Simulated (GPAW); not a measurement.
**honeycomb SbBi monolayer: work function by functional and basis**

How far do functional and basis move the work function of honeycomb SbBi monolayer? Where a layer proves gapped, the work function hangs on where the smearing puts the Fermi level, and the band edges take its place.

Method: GPAW, PAW setups; layer in a repeated cell with vacuum, relaxation of atoms and in-plane cell, in the first sound run; inputs show where later runs differ, in GPAW 26.7.0.

**1. Set-up**

The cell holds 2 atoms: 1 Bi and 1 Sb. Cell: a = 4.240 Å, b = 4.240 Å, c = 15.690 Å, α = 90.0°, β = 90.0°, γ = 120.0°. Vacuum lies along c.

**2. Relaxation**

Forces are removed first; all later runs use this geometry.

The input, run.py:

```python
import json
import numpy as np
from ase import Atoms
from ase.filters import FrechetCellFilter
from ase.optimize import BFGS
from gpaw import GPAW, PW

slab = Atoms(
    ['Bi', 'Sb'],
    positions=[
        [2.12000, 1.22398, 7.00000],
        [-0.00000, 2.44797, 8.69000]],
    cell=[[4.24, 0.0, 0.0], [-2.12, 3.67195, 0.0], [0.0, 0.0, 15.69]],
    pbc=[True, True, True])

slab.calc = GPAW(mode=PW(600), xc='PBE', kpts={'size': (9, 9, 1), 'gamma': True},
                 occupations={'name': 'fermi-dirac', 'width': 0.05}, nbands='160%',
                 convergence={'density': 1e-05}, maxiter=200,
                 symmetry={'tolerance': 1e-3}, txt='slab.txt')
result = {}
# The in-plane cell is free; stress needs a cell that repeats along all three vectors
path = []
opt = BFGS(FrechetCellFilter(slab, mask=[1, 1, 0, 0, 0, 1]), maxstep=0.2)
opt.attach(lambda: path.append((slab.get_potential_energy(), slab.positions.tolist(), slab.get_forces().tolist())))
result['relaxed'] = bool(opt.run(fmax=0.02, steps=45))
result['path'] = path
result['cell'] = slab.cell.tolist()
print('in-plane lattice', slab.cell.cellpar().round(4)[[0, 1, 5]])
energy = slab.get_potential_energy()
fermi = slab.calc.get_fermi_level()
v = slab.calc.get_electrostatic_potential().mean((0, 1)) - fermi
n = slab.calc.get_pseudo_density().mean((0, 1))
L = slab.cell[2, 2]
z = np.arange(len(v)) * L / len(v)
low, high = slab.positions[:, 2].min(), slab.positions[:, 2].max()
below, above = np.interp([low - 4.8, high + 4.8], z, v)
slopes = [np.interp(x, z, np.gradient(v, z)) for x in (low - 4.8, high + 4.8)]
eps = np.array([[slab.calc.get_eigenvalues(k, s) for k in range(len(slab.calc.get_ibz_k_points()))]
                for s in range(slab.calc.get_number_of_spins())]) - fermi
top, bottom = eps[eps < 0].max(), eps[eps > 0].min()
dipole = slab.get_dipole_moment()[2]
print(f'energy {energy:.4f} eV, Fermi level {fermi:.4f} eV, dipole {dipole:.5f} e A')
print(f'potential 4.8 A off the faces, from the Fermi level: lower {below:.4f} eV, upper {above:.4f} eV')
print(f'slope of the potential there: lower {slopes[0]:.5f}, upper {slopes[1]:.5f} eV/A')
print(f'nearest levels on the mesh: {top:.4f} and {bottom:.4f} eV')
print('magnetic moment', round(slab.get_magnetic_moment(), 3))
result.update(energy=energy, fermi=fermi, dipole=dipole, below=below, above=above, slopes=slopes, edges=[top, bottom],
              z=z.tolist(), v=v.tolist(), n=n.tolist(), positions=slab.positions.tolist(),
              forces=slab.get_forces(apply_constraint=False).tolist(), moments=slab.get_magnetic_moments().tolist())
json.dump(result, open('result.json', 'w'))
```

Started as:

```sh
$ OMP_NUM_THREADS=1 OPENBLAS_NUM_THREADS=1 python run.py
```

What it wrote:

```text
Step          Energy          fmax
BFGS:    0       -8.884621        0.100769
BFGS:    1       -8.885012        0.070252
BFGS:    2       -8.885393        0.004558
in-plane lattice [  4.2316   4.2316 120.    ]
energy -8.8854 eV, Fermi level -1.1710 eV, dipole -0.06761 e A
potential 4.8 A off the faces, from the Fermi level: lower 3.9022 eV, upper 4.1239 eV
slope of the potential there: lower -0.05093, upper -0.04974 eV/A
nearest levels on the mesh: -0.5148 and 0.4949 eV
magnetic moment 0.0
```

The job ended after 1.8 min (1 thread of Arm Neoverse V1, shared host; peak memory 0.33 GiB).

This step gave:

```yaml
dipole_along_the_normal: -0.06761 e·Å
levels_nearest_the_fermi_level_on_the_mesh: -0.5148, 0.4949 eV from the Fermi level
```

The electrostatic potential energy of an electron (without an applied field's), less the Fermi level, planar mean by z:

```csv
z (Å),"electrostatic potential energy of an electron (without an applied field's), less the Fermi level, planar mean (eV)"
0.0,4.01
0.5,3.99
1.0,3.96
1.5,3.94
2.0,3.91
2.5,3.89
3.0,3.86
3.5,3.83
4.0,3.79
4.5,3.71
5.0,3.51
5.5,2.86
6.0,0.608
6.5,-6.41
7.0,-14.2
7.5,-7.90
8.0,-5.10
8.5,-11.8
9.0,-8.99
9.5,-0.342
10.0,2.96
10.5,3.90
11.0,4.15
11.5,4.19
12.0,4.19
12.5,4.17
13.0,4.15
13.5,4.12
14.0,4.10
14.5,4.07
15.0,4.05
15.5,4.02
```

The pseudo valence density, planar mean by z:

```
z (Å)  pseudo valence density, planar mean (e/Å³)
  3.0                                      6.3e-5
  3.5                                      2.1e-4
  4.0                                      7.2e-4
  4.5                                     0.00250
  5.0                                     0.00886
  5.5                                      0.0316
  6.0                                       0.109
  6.5                                       0.356
  7.0                                       0.941
  7.5                                       0.417
  8.0                                       0.311
  8.5                                       0.862
  9.0                                       0.610
  9.5                                       0.152
 10.0                                      0.0480
 10.5                                      0.0138
 11.0                                     0.00374
 11.5                                     0.00103
 12.0                                      2.9e-4
 12.5                                      8.3e-5
```

The relaxation lowered the energy of the cell by 7.7e-4 eV (energies extrapolated to zero smearing; the optimiser's log prints free energies). The largest force left on a free atom is 0.0046 eV/Å.

**3. Plane waves, PBE**

The work function is the vacuum plateau of the electrostatic potential less the Fermi level; a dipole layer lets the two faces have plateaus of their own.

This step: GPAW, PAW setups; slab in vacuum (GPAW 26.7.0).

run.py: that of step 2 with these lines changed.

```diff
@@ -3,4 +3,2 @@
 from ase import Atoms
-from ase.filters import FrechetCellFilter
-from ase.optimize import BFGS
 from gpaw import GPAW, PW
@@ -10,20 +8,13 @@
     positions=[
-        [2.12000, 1.22398, 7.00000],
-        [-0.00000, 2.44797, 8.69000]],
-    cell=[[4.24, 0.0, 0.0], [-2.12, 3.67195, 0.0], [0.0, 0.0, 15.69]],
-    pbc=[True, True, True])
+        [2.11578, 1.22155, 7.00000],
+        [0.00000, 2.44310, 8.68020]],
+    cell=[[4.23156, 0.0, 0.0], [-2.11578, 3.66465, 0.0], [0.0, 0.0, 15.6802]],
+    pbc=[True, True, False])
 
-slab.calc = GPAW(mode=PW(600), xc='PBE', kpts={'size': (9, 9, 1), 'gamma': True},
+slab.calc = GPAW(mode=PW(400), xc='PBE', kpts={'size': (9, 9, 1), 'gamma': True},
                  occupations={'name': 'fermi-dirac', 'width': 0.05}, nbands='160%',
                  convergence={'density': 1e-05}, maxiter=200,
+                 poissonsolver={'dipolelayer': 'xy'},
                  symmetry={'tolerance': 1e-3}, txt='slab.txt')
 result = {}
-# The in-plane cell is free; stress needs a cell that repeats along all three vectors
-path = []
-opt = BFGS(FrechetCellFilter(slab, mask=[1, 1, 0, 0, 0, 1]), maxstep=0.2)
-opt.attach(lambda: path.append((slab.get_potential_energy(), slab.positions.tolist(), slab.get_forces().tolist())))
-result['relaxed'] = bool(opt.run(fmax=0.02, steps=45))
-result['path'] = path
-result['cell'] = slab.cell.tolist()
-print('in-plane lattice', slab.cell.cellpar().round(4)[[0, 1, 5]])
 energy = slab.get_potential_energy()
```

What it wrote:

```text
energy -8.7118 eV, Fermi level -1.1715 eV, dipole -0.04779 e A
potential 4.8 A off the faces, from the Fermi level: lower 3.7386 eV, upper 4.2947 eV
slope of the potential there: lower -0.00076, upper 0.00047 eV/A
nearest levels on the mesh: -0.5124 and 0.4918 eV
magnetic moment 0.0
```

Elapsed: 21 s, on 1 thread; peak memory 0.2 GiB.

Numbers from this step:

| Item | Value |
| --- | --- |
| dipole along the normal | -0.04779 e·Å |
| levels nearest the Fermi level on the mesh | -0.5124, 0.4918 eV from the Fermi level |
| upper work function | 4.295 eV |
| lower work function | 3.739 eV |
| upper ionisation energy | 4.807 eV |

Table of electrostatic potential energy of an electron (without an applied field's), less the Fermi level, planar mean by z:

z (Å), electrostatic potential energy of an electron (without an applied field's), less the Fermi level, planar mean (eV) and a bar from the least value:
```
      0.0        4.0 ##############################
      0.5        3.7 #############################
      1.0        3.7 #############################
      1.5        3.7 #############################
      2.0        3.7 #############################
      2.5        3.7 #############################
      3.0        3.7 #############################
      3.5        3.7 #############################
      4.0        3.7 #############################
      4.5        3.7 #############################
      5.0        3.5 #############################
      5.5        2.8 ############################
      6.0        0.6 ########################
      6.5       -6.5 ############
      7.0      -14.2 
      7.5       -7.8 ##########
      8.0       -5.2 ###############
      8.5      -11.8 ####
      9.0       -8.9 #########
      9.5       -0.3 #######################
     10.0        3.0 ############################
     10.5        3.9 #############################
     11.0        4.2 ##############################
     11.5        4.3 ##############################
     12.0        4.3 ##############################
     12.5        4.3 ##############################
     13.0        4.3 ##############################
     13.5        4.3 ##############################
     14.0        4.3 ##############################
     14.5        4.3 ##############################
     15.0        4.3 ##############################
     15.5        4.2 ##############################
```

The pseudo valence density, planar mean by z:

```csv
z (Å),"pseudo valence density, planar mean (e/Å³)"
0.00,0
0.42,0
0.84,0
1.25,1.5e-6
1.67,3.2e-6
2.09,7.9e-6
2.51,2.1e-5
2.93,5.6e-5
3.35,1.5e-4
3.76,4.2e-4
4.18,0.00116
4.60,0.00325
5.02,0.00929
5.44,0.0267
5.85,0.0762
6.27,0.199
6.69,0.604
7.11,0.912
7.53,0.391
7.94,0.300
8.36,0.640
8.78,0.970
9.20,0.314
9.62,0.113
10.04,0.0427
10.45,0.0149
10.87,0.00505
11.29,0.00170
11.71,5.8e-4
12.13,2.0e-4
12.54,6.8e-5
12.96,2.3e-5
13.38,8.2e-6
13.80,2.9e-6
14.22,9.9e-7
14.63,0
15.05,0
15.47,0
```

The layer is gapped, so the Fermi level lies somewhere inside the gap, set by smearing and numerics, and these work functions are no property of the material; the band edges below the vacuum level are. The potential is flat to 7.6e-4 eV/Å where it is read, so the vacuum is wide enough.

**4. Self-consistent run: xc = "LDA"**

The same geometry under LDA, to see how far the functional moves the levels against the vacuum.

run.py: that of step 3 with these lines changed.

```diff
@@ -13,3 +13,3 @@
 
-slab.calc = GPAW(mode=PW(400), xc='PBE', kpts={'size': (9, 9, 1), 'gamma': True},
+slab.calc = GPAW(mode=PW(400), xc='LDA', kpts={'size': (9, 9, 1), 'gamma': True},
                  occupations={'name': 'fermi-dirac', 'width': 0.05}, nbands='160%',
```

What it wrote:

```text
energy -9.7658 eV, Fermi level -1.4803 eV, dipole -0.04344 e A
potential 4.8 A off the faces, from the Fermi level: lower 4.0555 eV, upper 4.5608 eV
slope of the potential there: lower -0.00060, upper 0.00039 eV/A
nearest levels on the mesh: -0.4767 and 0.4504 eV
magnetic moment 0.0
```

Elapsed: 20 s, on 1 thread; peak memory 0.19 GiB.

Numbers from this step:

```
dipole along the normal                    : -0.04344 e·Å
levels nearest the Fermi level on the mesh : -0.4767, 0.4504 eV from the Fermi level
upper work function                        : 4.561 eV
lower work function                        : 4.055 eV
upper ionisation energy                    : 5.038 eV
```

Table of electrostatic potential energy of an electron (without an applied field's), less the Fermi level, planar mean by z:

z (Å), electrostatic potential energy of an electron (without an applied field's), less the Fermi level, planar mean (eV) and a bar from the least value:
```
      0.0        4.3 ##############################
      0.5        4.1 #############################
      1.0        4.1 #############################
      1.5        4.1 #############################
      2.0        4.1 #############################
      2.5        4.1 #############################
      3.0        4.1 #############################
      3.5        4.0 #############################
      4.0        4.0 #############################
      4.5        4.0 #############################
      5.0        3.8 #############################
      5.5        3.2 ############################
      6.0        0.9 ########################
      6.5       -6.1 #############
      7.0      -13.9 
      7.5       -7.5 ##########
      8.0       -4.8 ###############
      8.5      -11.5 ####
      9.0       -8.6 #########
      9.5        0.0 #######################
     10.0        3.3 ############################
     10.5        4.2 #############################
     11.0        4.5 ##############################
     11.5        4.5 ##############################
     12.0        4.6 ##############################
     12.5        4.6 ##############################
     13.0        4.6 ##############################
     13.5        4.6 ##############################
     14.0        4.6 ##############################
     14.5        4.6 ##############################
     15.0        4.6 ##############################
     15.5        4.4 ##############################
```

Table of pseudo valence density, planar mean by z:

z (Å), pseudo valence density, planar mean (e/Å³) and a bar:
```
      3.0      0.000 
      3.5      0.000 
      4.0      0.001 
      4.5      0.003 
      5.0      0.009 
      5.5      0.032 #
      6.0      0.111 ####
      6.5      0.357 ############
      7.0      0.908 ##############################
      7.5      0.422 ##############
      8.0      0.322 ###########
      8.5      0.860 ############################
      9.0      0.599 ####################
      9.5      0.152 #####
     10.0      0.047 ##
     10.5      0.013 
     11.0      0.004 
     11.5      0.001 
     12.0      0.000 
     12.5      0.000
```

Force by atom:

| atom | x (eV/Å) | y (eV/Å) | z (eV/Å) | size |
| --- | --- | --- | --- | --- |
| Bi1 | 0.000 | 0.000 | 0.472 | 0.472 |
| Sb2 | 0.000 | 0.000 | -0.471 | 0.471 |

The highest filled level lies 0.477 eV under the Fermi level, so the ionisation energy from the upper face is 4.561 + 0.477 = 5.038 eV, against 4.807 eV in the base run.

**5. OptPBE vdW: xc = "optPBE-vdW"**

The same geometry under optPBE-vdW, to see how far the functional moves the levels against the vacuum (the van der Waals functionals take revPBE setups).

run.py: that of step 4 with these lines changed.

```diff
@@ -13,3 +13,3 @@
 
-slab.calc = GPAW(mode=PW(400), xc='LDA', kpts={'size': (9, 9, 1), 'gamma': True},
+slab.calc = GPAW(mode=PW(400), xc='optPBE-vdW', kpts={'size': (9, 9, 1), 'gamma': True},
                  occupations={'name': 'fermi-dirac', 'width': 0.05}, nbands='160%',
```

What it wrote:

```text
energy -39.0611 eV, Fermi level -1.3127 eV, dipole -0.04519 e A
potential 4.8 A off the faces, from the Fermi level: lower 3.9572 eV, upper 4.4831 eV
slope of the potential there: lower -0.00129, upper 0.00079 eV/A
nearest levels on the mesh: -0.5034 and 0.4819 eV
magnetic moment 0.0
```

Elapsed: 29 s, on 1 thread; peak memory 0.35 GiB.

This step gave:

| Property | Result |
| --- | --- |
| dipole along the normal | -0.04519 e·Å |
| levels nearest the Fermi level on the mesh | -0.5034, 0.4819 eV from the Fermi level |
| upper work function | 4.483 eV |
| lower work function | 3.957 eV |
| upper ionisation energy | 4.986 eV |

Table of electrostatic potential energy of an electron (without an applied field's), less the Fermi level, planar mean by z:

| z (Å) | electrostatic potential energy of an electron (without an applied field's), less the Fermi level, planar mean (eV) |
| --- | --- |
| 0.0 | 4.22 |
| 0.5 | 3.96 |
| 1.0 | 3.96 |
| 1.5 | 3.96 |
| 2.0 | 3.96 |
| 2.5 | 3.96 |
| 3.0 | 3.95 |
| 3.5 | 3.95 |
| 4.0 | 3.92 |
| 4.5 | 3.86 |
| 5.0 | 3.64 |
| 5.5 | 2.95 |
| 6.0 | 0.614 |
| 6.5 | -6.49 |
| 7.0 | -14.2 |
| 7.5 | -7.86 |
| 8.0 | -5.19 |
| 8.5 | -11.8 |
| 9.0 | -8.89 |
| 9.5 | -0.260 |
| 10.0 | 3.07 |
| 10.5 | 4.07 |
| 11.0 | 4.36 |
| 11.5 | 4.45 |
| 12.0 | 4.47 |
| 12.5 | 4.48 |
| 13.0 | 4.48 |
| 13.5 | 4.48 |
| 14.0 | 4.48 |
| 14.5 | 4.48 |
| 15.0 | 4.48 |
| 15.5 | 4.36 |

The highest filled level lies 0.503 eV under the Fermi level, so the ionisation energy from the upper face is 4.483 + 0.503 = 4.986 eV, against 4.807 eV in the base run.

**6. Self-consistent run: xc = "vdW-DF2"**

The same geometry under vdW-DF2, to see how far the functional moves the levels against the vacuum (the van der Waals functionals take revPBE setups).

run.py: that of step 5 with these lines changed.

```diff
@@ -13,3 +13,3 @@
 
-slab.calc = GPAW(mode=PW(400), xc='optPBE-vdW', kpts={'size': (9, 9, 1), 'gamma': True},
+slab.calc = GPAW(mode=PW(400), xc='vdW-DF2', kpts={'size': (9, 9, 1), 'gamma': True},
                  occupations={'name': 'fermi-dirac', 'width': 0.05}, nbands='160%',
```

What it wrote:

```text
energy -279.9523 eV, Fermi level -1.4020 eV, dipole -0.04112 e A
potential 4.8 A off the faces, from the Fermi level: lower 4.1310 eV, upper 4.6094 eV
slope of the potential there: lower -0.00117, upper 0.00078 eV/A
nearest levels on the mesh: -0.4824 and 0.4657 eV
magnetic moment 0.0
```

Run time: 29 s. Hardware: 1 thread; peak memory 0.35 GiB.

This step gave:

```
dipole along the normal                    : -0.04112 e·Å
levels nearest the Fermi level on the mesh : -0.4824, 0.4657 eV from the Fermi level
upper work function                        : 4.609 eV
lower work function                        : 4.131 eV
upper ionisation energy                    : 5.092 eV
```

The highest filled level lies 0.482 eV under the Fermi level, so the ionisation energy from the upper face is 4.609 + 0.482 = 5.092 eV, against 4.807 eV in the base run.

**7. Self-consistent run: xc = "revPBE"**

The same geometry under revPBE, to see how far the functional moves the levels against the vacuum.

run.py: that of step 6 with these lines changed.

```diff
@@ -13,3 +13,3 @@
 
-slab.calc = GPAW(mode=PW(400), xc='vdW-DF2', kpts={'size': (9, 9, 1), 'gamma': True},
+slab.calc = GPAW(mode=PW(400), xc='revPBE', kpts={'size': (9, 9, 1), 'gamma': True},
                  occupations={'name': 'fermi-dirac', 'width': 0.05}, nbands='160%',
```

What it wrote:

```text
energy -8.2304 eV, Fermi level -1.0586 eV, dipole -0.04986 e A
potential 4.8 A off the faces, from the Fermi level: lower 3.6066 eV, upper 4.1869 eV
slope of the potential there: lower -0.00085, upper 0.00052 eV/A
nearest levels on the mesh: -0.5348 and 0.5145 eV
magnetic moment 0.0
```

Run time: 21 s. Hardware: 1 thread; peak memory 0.2 GiB.

Numbers from this step:

```yaml
dipole_along_the_normal: -0.04986 e·Å
levels_nearest_the_fermi_level_on_the_mesh: -0.5348, 0.5145 eV from the Fermi level
upper_work_function: 4.187 eV
lower_work_function: 3.607 eV
upper_ionisation_energy: 4.722 eV
```

The highest filled level lies 0.535 eV under the Fermi level, so the ionisation energy from the upper face is 4.187 + 0.535 = 4.722 eV, against 4.807 eV in the base run.

**8. Self-consistent run: xc = "RPBE"**

The same geometry under RPBE, to see how far the functional moves the levels against the vacuum.

run.py: that of step 7 with these lines changed.

```diff
@@ -13,3 +13,3 @@
 
-slab.calc = GPAW(mode=PW(400), xc='revPBE', kpts={'size': (9, 9, 1), 'gamma': True},
+slab.calc = GPAW(mode=PW(400), xc='RPBE', kpts={'size': (9, 9, 1), 'gamma': True},
                  occupations={'name': 'fermi-dirac', 'width': 0.05}, nbands='160%',
```

What it wrote:

```text
energy -8.1563 eV, Fermi level -1.0485 eV, dipole -0.05028 e A
potential 4.8 A off the faces, from the Fermi level: lower 3.6034 eV, upper 4.1886 eV
slope of the potential there: lower -0.00091, upper 0.00055 eV/A
nearest levels on the mesh: -0.5355 and 0.5142 eV
magnetic moment 0.0
```

Run time: 21 s. Hardware: 1 thread; peak memory 0.2 GiB.

This step gave:

```
dipole along the normal                    : -0.05028 e·Å
levels nearest the Fermi level on the mesh : -0.5355, 0.5142 eV from the Fermi level
upper work function                        : 4.189 eV
lower work function                        : 3.603 eV
upper ionisation energy                    : 4.724 eV
```

The highest filled level lies 0.535 eV under the Fermi level, so the ionisation energy from the upper face is 4.189 + 0.535 = 4.724 eV, against 4.807 eV in the base run.

[end of part 1 of 2]

[Logs are printed without paths, hosts, clocks, repeated set-up lines and the standing remarks that a program may print on its own settings, such as how far it seeks lower states.]

[Hosts, paths, dates, database ids (printed as entryN), source tags and the programs' standing remarks are cut or masked in the printed files.]
